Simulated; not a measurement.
Records of electronic-structure calculations.

```
1T-CaI2 bilayer (AB) in a perpendicular field
1.0
     4.35042    0.00000    0.00000
    -2.17521    3.76758    0.00000
     0.00000    0.00000   28.31524
I Ca
4 2
Direct
  0.66667 0.33333 0.31785
  0.33333 0.66667 0.44163
  0.00000 0.00000 0.55837
  0.66667 0.33333 0.68215
  0.00000 0.00000 0.37967
  0.33333 0.66667 0.62033
# method: plane-wave DFT, LDA, built-in PAW (and 2 further levels or steps)
# program: unnamed code
# settings of one run: cutoff 420 eV, 12×12×1 k-mesh, smearing width 0.05 eV, 2 layers, stack 1T-CaI2 bilayer (AB), PAW set soft 2
# cost: 11 runs, 18 min in all on 4 threads of Arm Neoverse V1, shared host (the runs of this entry)
# notes: The program’s warnings: xc potential rough in thin density. Semilocal functionals give gaps that are too small, and excitons are not included. Spin-orbit coupling is left out, which matters for the bands of elements this heavy.
# gap without field: 3.40 eV
# ionisation energy, upper face: 6.70 eV
# electron affinity, upper face: 3.31 eV
# equivalent conductor thickness, atoms held: 10.3 Å
# equivalent conductor thickness, atoms relaxed: 10.8 Å
```

[Logs are printed without paths, hosts, clocks, repeated set-up lines and the standing remarks that a program may print on its own settings, such as how far it seeks lower states.]

[Hosts, paths, dates, database ids (printed as entryN), source tags and the programs' standing remarks are cut or masked in the printed files.]

[Maps of the electrostatic potential energy from the program leave out the sawtooth potential of an applied field or a dipole correction, so their vacuum need not be flat; planar profiles and work functions include it.]
